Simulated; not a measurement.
# Pd(111) + 1 layer Ru(0001) / 4.0 Å vacuum / Pd(111) under bias, part 2 of 2

How does Pd(111) + 1 layer Ru(0001) / 4.0 Å vacuum / Pd(111) conduct as the bias rises, and where does the voltage fall?

unnamed code; plane-wave DFT, PBE, PAW files; density and current solved under bias between two reservoirs (Landauer), atoms on ideal sites; PAW set soft_1 (the session's first sound run).

So far. Step 2 (The bias sweep): The biased cycles converged, and the potential of a lead differs from one period to the next by at most 37 meV, within some hundredths of an eV as wanted.

**3. Differences of the sweep**

This step: plane-wave DFT, PBE, PAW files; density and current solved under bias between two reservoirs (Landauer), differences of the sweep; PAW set soft_1.

dI/dV by differences against bias:

| bias (V) | dI/dV by differences (G0 a cell) |
| --- | --- |
| -0.750 | 0.198 |
| -0.250 | 0.220 |
| 0.250 | 0.235 |
| 0.750 | 0.270 |

Rectification, by row:

| \|V\| (V) | I(+V) / \|I(-V)\| |
| --- | --- |
| 0.5 | 1.065 |
| 1 | 1.206 |

**4. The same junction, with changed settings**

The run is repeated with changed settings as a check of sensitivity.

This step: plane-wave DFT, PBE, PAW files; density and current solved under bias between two reservoirs (Landauer), atoms on ideal sites; changed: scf.mixing.algorithm = "broyden", scf.mixing.beta = 0.7, scf.mixing.ndim = 16, scf.algorithm = "density_mixing", scf.occupations.method = "methfessel_paxton", scf.occupations.width = 0.1; PAW set soft_1.

input.yaml reads:

```yaml
crystal:
  lattice:
    - [2.7505039575, 0.0, 0.0]
    - [-1.3752519787, 2.3820063004, 0.0]
    - [0.0, 0.0, 65.074390984]
  atoms:
    - { symbol: Pd, position: [0.0, 0.0, 0.1075691973] }
    - { symbol: Pd, position: [0.3333333333, 0.6666666667, 0.1420801169] }
    - { symbol: Pd, position: [0.6666666667, 0.3333333333, 0.1765910365] }
    - { symbol: Pd, position: [0.0, 0.0, 0.2111019561] }
    - { symbol: Pd, position: [0.3333333333, 0.6666666667, 0.2456128758] }
    - { symbol: Pd, position: [0.6666666667, 0.3333333333, 0.2801237954] }
    - { symbol: Pd, position: [0.0, 0.0, 0.314634715] }
    - { symbol: Pd, position: [0.3333333333, 0.6666666667, 0.3491456347] }
    - { symbol: Pd, position: [0.6666666667, 0.3333333333, 0.3836565543] }
    - { symbol: Pd, position: [0.0, 0.0, 0.4181674739] }
    - { symbol: Pd, position: [0.3333333333, 0.6666666667, 0.4526783935] }
    - { symbol: Ru, position: [0.6666666667, 0.3333333333, 0.4858534937] }
    - { symbol: Pd, position: [0.3333333333, 0.6666666667, 0.5473216065] }
    - { symbol: Pd, position: [0.6666666667, 0.3333333333, 0.5818325261] }
    - { symbol: Pd, position: [0.0, 0.0, 0.6163434457] }
    - { symbol: Pd, position: [0.3333333333, 0.6666666667, 0.6508543653] }
    - { symbol: Pd, position: [0.6666666667, 0.3333333333, 0.685365285] }
    - { symbol: Pd, position: [0.0, 0.0, 0.7198762046] }
    - { symbol: Pd, position: [0.3333333333, 0.6666666667, 0.7543871242] }
    - { symbol: Pd, position: [0.6666666667, 0.3333333333, 0.7888980439] }
    - { symbol: Pd, position: [0.0, 0.0, 0.8234089635] }
    - { symbol: Pd, position: [0.3333333333, 0.6666666667, 0.8579198831] }
    - { symbol: Pd, position: [0.6666666667, 0.3333333333, 0.8924308027] }
kpoints:
  mp_grid: { grid: [8, 8, 1] }
hamiltonian:
  xc: pbe
  pseudopotentials: { kind: paw, paw: { folder: soft_1 } }
scf:
  occupations: { method: methfessel_paxton, width: 0.1 }
  max_iter: 80
  mixing: { algorithm: broyden, beta: 0.7, ndim: 16 }
  algorithm: density_mixing
output:
  current_voltage:
    leads: [[4, 5], [16, 17]]
    bias: [0.5, -0.5, 1.0, -1.0]
    kmesh: [24, 24]
    de: 0.036
    electrode_ends: [11, 12]
  write_potential: true
  write_density: true
  volumetric_format: npy
```

Run with:

```bash
dft run input.yaml --threads 4 --pin off --max-ram 15360MiB --backend cpu --events-out ev --progress --plain --runs-dir out
```

Numbers of over 12 decimals in the logs are rounded to 6 here.

What it wrote:

```text
[...]
Crystal: 23 atoms, lattice volume = 426.349 Å³
Basis set: ecut = 420 eV, 8359 PW (Γ)
Bands: 248, of which v1, the nominal top of the filled ones, is band 206 counted from 1 (205 counted from 0)
Symmetry: 6 space group operations
[...]
k-points: 10 of 64 (time reversal used)
[...]
SCF iter   1: F=—  HF=-159306.023439 eV  |F-HF|=—  |Δ(HF+E_count)|=         —  Δρ=1.61e-1  dr2=1.07e3  ethr=3.10e-3  ⟨swp⟩=5.7  Hψ=8802  notcnv=0  defer=96
[...]
SCF iter  17: F=-159279.296998 eV  HF=-159279.296998 eV  |F-HF|=3.32e-8  |Δ(HF+E_count)|=   1.18e-8  S|Δr|=    0.00e0  Δρ=1.22e-6  dr2=3.47e-8  ethr=2.43e-11  ⟨swp⟩=11.0  Hψ=10612  notcnv=0
SCF 1 converged in 17 iterations: F = -159279.296998 eV  dr2 = 3.47e-8
[...]
bias +0 V, iteration  1: dr2 3.98e-1 eV, mean Fermi level 14.6576 eV
bias +0 V, iteration  2: dr2 4.74e-2 eV, mean Fermi level 14.6525 eV
bias +0 V, iteration  3: dr2 1.69e-3 eV, mean Fermi level 14.6575 eV
bias +0 V, iteration  4: dr2 3.34e-4 eV, mean Fermi level 14.6556 eV
bias +0 V, iteration  5: dr2 7.42e-5 eV, mean Fermi level 14.6569 eV
bias +0 V, iteration  6: dr2 1.27e-5 eV, mean Fermi level 14.6565 eV
bias +0 V, iteration  7: dr2 5.06e-6 eV, mean Fermi level 14.6564 eV
bias +0 V, iteration  8: dr2 5.43e-7 eV, mean Fermi level 14.6564 eV
bias +0 V, iteration  9: dr2 8.48e-8 eV, mean Fermi level 14.6565 eV
bias +0.5 V, iteration  1: dr2 2.73e3 eV, mean Fermi level 14.6973 eV
bias +0.5 V, iteration  2: dr2 3.44e2 eV, mean Fermi level 14.6458 eV
bias +0.5 V, iteration  3: dr2 2.43e0 eV, mean Fermi level 14.6537 eV
bias +0.5 V, iteration  4: dr2 2.76e-1 eV, mean Fermi level 14.6492 eV
bias +0.5 V, iteration  5: dr2 3.12e-2 eV, mean Fermi level 14.6476 eV
bias +0.5 V, iteration  6: dr2 2.36e-2 eV, mean Fermi level 14.6485 eV
bias +0.5 V, iteration  7: dr2 6.74e-3 eV, mean Fermi level 14.6486 eV
bias +0.5 V, iteration  8: dr2 3.20e-4 eV, mean Fermi level 14.6485 eV
bias +0.5 V, iteration  9: dr2 2.17e-4 eV, mean Fermi level 14.6484 eV
bias +0.5 V, iteration 10: dr2 1.01e-4 eV, mean Fermi level 14.6483 eV
bias +0.5 V, iteration 11: dr2 8.13e-6 eV, mean Fermi level 14.6483 eV
bias +0.5 V, iteration 12: dr2 1.77e-6 eV, mean Fermi level 14.6483 eV
bias +0.5 V, iteration 13: dr2 1.52e-6 eV, mean Fermi level 14.6483 eV
bias +0.5 V, iteration 14: dr2 4.15e-7 eV, mean Fermi level 14.6483 eV
bias +0.5 V, iteration 15: dr2 5.80e-8 eV, mean Fermi level 14.6483 eV
bias -0.5 V, iteration  1: dr2 2.41e0 eV, mean Fermi level 14.6629 eV
bias -0.5 V, iteration  2: dr2 1.45e-1 eV, mean Fermi level 14.6624 eV
bias -0.5 V, iteration  3: dr2 2.61e-2 eV, mean Fermi level 14.6598 eV
bias -0.5 V, iteration  4: dr2 7.71e-3 eV, mean Fermi level 14.6611 eV
bias -0.5 V, iteration  5: dr2 2.15e-3 eV, mean Fermi level 14.6620 eV
bias -0.5 V, iteration  6: dr2 3.76e-4 eV, mean Fermi level 14.6616 eV
bias -0.5 V, iteration  7: dr2 2.71e-4 eV, mean Fermi level 14.6616 eV
bias -0.5 V, iteration  8: dr2 1.75e-5 eV, mean Fermi level 14.6618 eV
bias -0.5 V, iteration  9: dr2 6.42e-6 eV, mean Fermi level 14.6618 eV
bias -0.5 V, iteration 10: dr2 2.87e-6 eV, mean Fermi level 14.6617 eV
bias -0.5 V, iteration 11: dr2 1.92e-7 eV, mean Fermi level 14.6617 eV
bias -0.5 V, iteration 12: dr2 1.49e-8 eV, mean Fermi level 14.6617 eV
bias +1 V, iteration  1: dr2 6.05e0 eV, mean Fermi level 14.6511 eV
bias +1 V, iteration  2: dr2 1.17e2 eV, mean Fermi level 14.6368 eV
bias +1 V, iteration  3: dr2 2.79e1 eV, mean Fermi level 14.6353 eV
bias +1 V, iteration  4: dr2 2.20e1 eV, mean Fermi level 14.6414 eV
[...]
bias -1 V, iteration 12: dr2 5.43e-2 eV, mean Fermi level 14.6632 eV
bias -1 V, iteration 13: dr2 3.94e-3 eV, mean Fermi level 14.6643 eV
bias -1 V, iteration 14: dr2 1.47e-3 eV, mean Fermi level 14.6644 eV
bias -1 V, iteration 15: dr2 1.68e-3 eV, mean Fermi level 14.6638 eV
bias -1 V, iteration 16: dr2 1.87e-4 eV, mean Fermi level 14.6637 eV
bias -1 V, iteration 17: dr2 5.78e-5 eV, mean Fermi level 14.6638 eV
bias -1 V, iteration 18: dr2 5.97e-5 eV, mean Fermi level 14.6638 eV
bias -1 V, iteration 19: dr2 3.25e-5 eV, mean Fermi level 14.6639 eV
bias -1 V, iteration 20: dr2 3.59e-6 eV, mean Fermi level 14.6639 eV
bias -1 V, iteration 21: dr2 3.54e-6 eV, mean Fermi level 14.6639 eV
bias -1 V, iteration 22: dr2 9.74e-7 eV, mean Fermi level 14.6639 eV
bias -1 V, iteration 23: dr2 4.88e-8 eV, mean Fermi level 14.6639 eV
transmission: 230 of 2257 steps passed
transmission: 452 of 2257 steps passed
[...]
transmission: 2257 of 2257 steps passed
[...]
SCF converged after 17 iterations
Stability not checked: this state was not tested for a lower state beside it, because cold or Methfessel-Paxton smearing, or corrected tetrahedra, fill the levels in a way that the test cannot read (fill_not_monotonic; see scf.lower_state_search)
Free energy (F): -159279.296998 eV
[...]
Internal energy: -159279.280488 eV  (E = F + TS)
E sigma→0 (E₀):  -159279.292870 eV
Entropy (-TS):   -0.016510 eV (-0.718 meV/atom)
Fermi energy:    14.649514 eV
Step filling:    the computed levels leave a gap of 0.0019 eV = 0.0 smearing widths at the electron count; against every level under it full and every level over it empty, smearing changes F+E_penalty+E_count by -7.501 meV and its σ→0 estimate by -3.373 meV
[...]
--- Band table (eV; the first three rows and the last of 10) ---
  k-point 0: bands = [... 202 lower, 13.7993, 13.7993, 13.8874, 13.9422, 13.9422, 14.0467, 14.0467, 14.1823, ... 38 higher]
  k-point 1: bands = [... 202 lower, 13.6587, 13.7192, 13.7512, 13.8190, 13.8547, 13.9140, 13.9631, 14.0751, ... 38 higher]
  k-point 2: bands = [... 202 lower, 13.8802, 13.9159, 13.9470, 14.0096, 14.0965, 14.1717, 14.2202, 14.3346, ... 38 higher]
  k-point 9: bands = [... 202 lower, 14.6149, 14.6180, 14.6292, 14.6317, 14.9519, 19.4757, 19.4844, 19.5154, ... 38 higher]
--- Current–voltage curve ---
[...]
electrodes : end at 31.62 and 35.62 Å
  density    : 281 bands, filled at a thermal energy of 3.898e-2 eV; current at 300 K
[...]
-0.5    -8.8594e-6          -8.7379e-6           -8.8645e-6       4.6528e-8     -0.448          -6.74e-3           33.8   12
[...]
-1    -1.6528e-5          -1.6348e-5           -1.6524e-5       6.3673e-8     -0.904          -1.14e-2           39.1   23
  At 0 V the conductance is 1.8594e-5 S, 2.8380e14 S/m².
```

Elapsed: 18 min, on 4 threads of Intel Xeon Platinum 8259CL at 2.50GHz (Skylake/Cascade Lake), shared host; peak memory 3.1 GiB; 56 min of CPU time.

Numbers from this step:

```yaml
free_energy: -159279.2970 eV
energy_at_zero_smearing: -159279.2929 eV
fermi_energy: 14.65 eV
conductance_at_0_v: 2.84e14 S/m²
conductance_at_0_v_per_cell: 0.2400 G₀
current_at_0p5_v: 9.28e-6 A
voltage_drop_at_0p5_v: 0.4563 V
current_at_minus_0p5_v: -8.86e-6 A
voltage_drop_at_minus_0p5_v: -0.4478 V
current_at_1_v: 1.96e-5 A
voltage_drop_at_1_v: 0.9062 V
current_at_minus_1_v: -1.65e-5 A
voltage_drop_at_minus_1_v: -0.9035 V
i_v_at_the_lowest_positive_bias_per_cell: 0.2396 G₀
```

Cell area 6.552 Å². Current through one cell, I against bias:

| bias (V) | current through one cell, I (μA) |
| --- | --- |
| -1.000 | -16.5 |
| -0.500 | -8.86 |
| 0.000 | 0 |
| 0.500 | 9.28 |
| 1.000 | 19.6 |

Curves for up to five of the biases; the window between the two Fermi levels is ±V/2. Table of transmission per spin, zone mean by energy, zero at the mean Fermi level; read off at these points:

| energy (eV) | 0 V | 0.5 V | -0.5 V | 1 V | -1 V |
| --- | --- | --- | --- | --- | --- |
| -0.792 | - | - | - | 0.252 | 0.315 |
| -0.720 | - | - | - | 0.277 | 0.327 |
| -0.648 | - | - | - | 0.291 | 0.307 |
| -0.612 | - | - | - | 0.304 | 0.297 |
| -0.540 | - | 0.326 | 0.345 | 0.309 | 0.291 |
| -0.468 | - | 0.349 | 0.367 | 0.274 | 0.274 |
| -0.396 | - | 0.372 | 0.347 | 0.292 | 0.247 |
| -0.360 | - | 0.360 | 0.343 | 0.281 | 0.252 |
| -0.288 | 0.352 | 0.347 | 0.297 | 0.261 | 0.281 |
| -0.216 | 0.363 | 0.303 | 0.264 | 0.259 | 0.257 |
| -0.144 | 0.332 | 0.268 | 0.299 | 0.250 | 0.217 |
| -0.108 | 0.296 | 0.259 | 0.294 | 0.265 | 0.225 |
| -0.036 | 0.251 | 0.248 | 0.285 | 0.265 | 0.192 |
| 0.000 | 0.227 | 0.236 | 0.265 | 0.263 | 0.180 |
| 0.036 | 0.218 | 0.230 | 0.215 | 0.264 | 0.177 |
| 0.072 | 0.271 | 0.209 | 0.185 | 0.261 | 0.177 |
| 0.108 | 0.224 | 0.206 | 0.175 | 0.261 | 0.166 |
| 0.144 | 0.209 | 0.204 | 0.165 | 0.248 | 0.160 |
| 0.216 | 0.193 | 0.197 | 0.143 | 0.265 | 0.199 |
| 0.288 | 0.153 | 0.215 | 0.132 | 0.224 | 0.193 |
| 0.360 | - | 0.184 | 0.167 | 0.209 | 0.187 |
| 0.396 | - | 0.171 | 0.176 | 0.214 | 0.193 |
| 0.468 | - | 0.179 | 0.171 | 0.198 | 0.188 |
| 0.540 | - | 0.160 | 0.170 | 0.226 | 0.192 |
| 0.612 | - | - | - | 0.171 | 0.192 |
| 0.648 | - | - | - | 0.181 | 0.192 |
| 0.720 | - | - | - | 0.165 | 0.190 |
| 0.792 | - | - | - | 0.146 | 0.191 |

The open channels of the leads at 0 V, zone mean by energy, zero at the Fermi level:

| energy (eV) | channels left | channels right |
| --- | --- | --- |
| -0.288 | 1.95 | 1.94 |
| -0.252 | 1.95 | 1.95 |
| -0.216 | 1.97 | 1.94 |
| -0.180 | 1.92 | 1.92 |
| -0.144 | 1.90 | 1.90 |
| -0.108 | 1.95 | 1.86 |
| -0.072 | 1.84 | 1.82 |
| -0.036 | 1.69 | 1.59 |
| 0.000 | 1.37 | 1.28 |
| 0.036 | 1.25 | 1.22 |
| 0.072 | 1.12 | 1.10 |
| 0.108 | 1.09 | 0.991 |
| 0.144 | 0.908 | 0.877 |
| 0.180 | 0.856 | 0.856 |
| 0.216 | 0.929 | 0.898 |
| 0.252 | 0.679 | 0.648 |
| 0.288 | 0.507 | 0.502 |

The Hartree potential energy less that at 0 V, planar mean by z:

| z (Å) | 0.5 V (eV) | -0.5 V (eV) | 1 V (eV) | -1 V (eV) |
| --- | --- | --- | --- | --- |
| 0.0 | -0.0079 | 0.00786 | -0.00592 | 0.0114 |
| 2.5 | 0.109 | -0.106 | 0.227 | -0.218 |
| 5.0 | 0.220 | -0.216 | 0.447 | -0.437 |
| 7.5 | 0.242 | -0.244 | 0.488 | -0.491 |
| 10.0 | 0.242 | -0.242 | 0.487 | -0.488 |
| 12.5 | 0.236 | -0.236 | 0.476 | -0.476 |
| 15.0 | 0.230 | -0.229 | 0.465 | -0.464 |
| 17.5 | 0.227 | -0.225 | 0.455 | -0.459 |
| 20.0 | 0.224 | -0.224 | 0.444 | -0.458 |
| 22.5 | 0.227 | -0.221 | 0.445 | -0.454 |
| 25.0 | 0.233 | -0.220 | 0.457 | -0.455 |
| 27.5 | 0.209 | -0.202 | 0.401 | -0.418 |
| 30.0 | 0.207 | -0.177 | 0.401 | -0.290 |
| 32.5 | 0.174 | -0.160 | 0.298 | -0.268 |
| 35.0 | -0.211 | 0.190 | -0.416 | 0.363 |
| 37.5 | -0.238 | 0.231 | -0.475 | 0.456 |
| 40.0 | -0.237 | 0.232 | -0.484 | 0.473 |
| 42.5 | -0.238 | 0.238 | -0.486 | 0.478 |
| 45.0 | -0.238 | 0.234 | -0.478 | 0.468 |
| 47.5 | -0.241 | 0.234 | -0.480 | 0.464 |
| 50.0 | -0.245 | 0.241 | -0.483 | 0.478 |
| 52.5 | -0.250 | 0.248 | -0.495 | 0.491 |
| 55.0 | -0.258 | 0.255 | -0.508 | 0.505 |
| 57.5 | -0.258 | 0.255 | -0.511 | 0.507 |
| 60.0 | -0.238 | 0.234 | -0.466 | 0.464 |
| 62.5 | -0.128 | 0.126 | -0.246 | 0.247 |

With the changed settings the conductance at 0 V moves by 5.3 % from the earlier run's 2.7e14 S/m².

**5. Results**

```
conductance at 0 V        : 2.7e14 S/m²
current density at -1 V   : -2.47e14 A/m²
current density at -0.5 V : -1.30e14 A/m²
current density at 0.5 V  : 1.39e14 A/m²
current density at 1 V    : 2.98e14 A/m²
voltage drop at 1 V       : 0.909 V
```

In words: The junction passes 3.0e14 A/m² at 1 V and has a conductance of 2.7e14 S/m² at 0 V. With 0.23 G0 per surface cell the junction lies between tunnelling and contact. 90.9 % of the bias falls between the cuts in the two leads at 1 V, the rest at the reservoirs. From 0.5 to 1 V in size, I/V changes by a factor of 1.1 on the positive branch (near linear) and 0.95 on the negative one (near linear). At ±1 V the current is 1.2 times larger when the lower lead has the higher Fermi level, and the half mesh gives the same sense (1.3). On every other k-point the current differs by up to 2.3 % (at 1 V), a sign, though no proof, that the mesh serves. Ru(0001) is stretched by 1.7 % in plane to fit Pd(111).

[Logs are printed without paths, hosts, clocks, repeated set-up lines and the standing remarks that a program may print on its own settings, such as how far it seeks lower states.]

[Hosts, paths, dates, database ids (printed as entryN), source tags and the programs' standing remarks are cut or masked in the printed files.]
